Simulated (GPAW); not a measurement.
Records of electronic-structure calculations.

### A GW chain in GPAW: GeS (honeycomb monolayer)

The cell holds 2 atoms: 1 Ge and 1 S. Its edges and angles: a = 3.375 Å, b = 3.375 Å, c = 11.400 Å, α = 90.0°, β = 90.0°, γ = 120.0°. Vacuum lies along c.

```yaml
method: DFT, LDA, plane waves, PAW (and 1 further level or step)
program: GPAW 26.7.0
settings_of_one_run: cutoff 550 eV, GPAW PAW setups 1.2.1 data release, 9×9×1 k-mesh
cost: 4 runs, 4.5 min in all on 4 MPI ranks of Arm Neoverse V1, shared host (the runs of this entry)
notes: Values taken over the cell’s volume include its vacuum. The start is a generated structure, not a measured one. Limits: no spin-orbit coupling. Bands and cutoff are finite, so the gap is not at the basis limit. The miss can reach some tenths of an eV and take either sign; the mesh is an error of its own.
lda_gap: 2.48 eV, indirect
g0w0_gap_on_the_mesh: 3.96 eV
gw_settings: 12×12×1 mesh, 84 bands, screening to 48 eV, full frequency, Hilbert transform
known_limits: not at the basis limit; no spin-orbit coupling
```

G0W0 moves the gap on the mesh from 2.48 eV to 3.96 eV (+1.49 eV), with Z of 0.75 and 0.77 at the edges. The dearest step here is «screening and self-energy».

[Paths, hosts, dates, memory and timing lines, banners, echoed tables and standing remarks are left out of the program output.]

[Logs are printed without paths, hosts, clocks, repeated set-up lines and the standing remarks that a program may print on its own settings, such as how far it seeks lower states.]

[Runs of the session that timed out or met a known fault of the program may be left out.]

[Hosts, paths, dates, database ids (printed as entryN), source tags and the programs' standing remarks are cut or masked in the printed files.]
